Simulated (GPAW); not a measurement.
# 1T-MnSe2 monolayer: dipole along the normal against field, fitted and tested on a withheld row

System: 1T-MnSe2 monolayer, 2 Se and 1 Mn in the cell. Cell as run: a = 3.482, b = 3.482, c = 18.877 Å, angles 90.0, 90.0, 120.0°, 3 atoms. From the study “Screening of a field by 1T-MnSe2 monolayer”.

Method: GPAW, PAW setups; layer in a repeated cell with vacuum, relaxation of atoms and in-plane cell; induced dipole against applied field (GPAW 26.7.0). Settings shared by all rows: cutoff 400 eV. One magnetic start was tried; another order may lie lower. The layer's cell and atoms come from the relaxation; spin-orbit coupling and temperature are left out.

The table, with one value held back:

```tsv
field (V/Å)	dipole along the normal (e·Å)
-0.2	-0.0603
-0.1	-0.0301
-0.05	?
0	0.0003
0.05	0.0151
0.1	0.0301
0.2	0.0603
0.3	0.0904
```

**Question.** Fit the rows given and predict the dipole along the normal at field = -0.05 V/Å.

**Law.** In a weak field the induced dipole is proportional to the field, so the points should lie on a straight line whose intercept is the permanent dipole. In symbols, p = c0 + c1 F, with dipole along the normal in e·Å.

**Fit.** Least squares on 7 rows: the means are 0.05 for F and 0.0151143 for the value; the sums about the means are Sxx = 0.175 and Sxy = 0.052725. So c1 = Sxy/Sxx = 0.301286 and c0 = 0.0151143 − c1 × 0.05 = 5.0000e-5.

```tsv
field (V/Å)	computed	fit	computed − fit
-0.2	-0.0603	-0.06021	-0.00009
-0.1	-0.0301	-0.03008	-0.00002
0	0.0003	0.00005	0.00025
0.05	0.0151	0.01511	-0.00001
0.1	0.0301	0.03018	-0.00008
0.2	0.0603	0.06031	-0.00001
0.3	0.0904	0.09044	-0.00004
```

The slope, 0.301 e Å²/V, is the response of the cell; times 14.40 eV Å it is a polarisability volume α of 4.34 Å³. Over the cell's area of 10.5 Å², 4πα/A = 5.19 Å, which in a slab model is d (1 − 1/ε).

**Prediction.** At field = -0.05 V/Å the law predicts -0.01501 e·Å. The computed value is -0.0151 e·Å, 0.00009 below the prediction. The row lies between fitted rows, so this is an interpolation. The miss is about equal to the rms residual of the fit, 0.00011.

Measured cost of this study's runs, whether or not they are used above (GPAW, whole script, PBE, spin-polarised, MnSe2, 3 atoms, k-mesh 9×9, cutoff 400 eV): 8 runs, 40 s to 2.5 min each, on 1 thread of Intel Xeon Platinum 8581C at 2.10GHz (Emerald Rapids), shared host.

[Logs are printed without paths, hosts, clocks, repeated set-up lines and the standing remarks that a program may print on its own settings, such as how far it seeks lower states.]

[Hosts, paths, dates, database ids (printed as entryN), source tags and the programs' standing remarks are cut or masked in the printed files.]
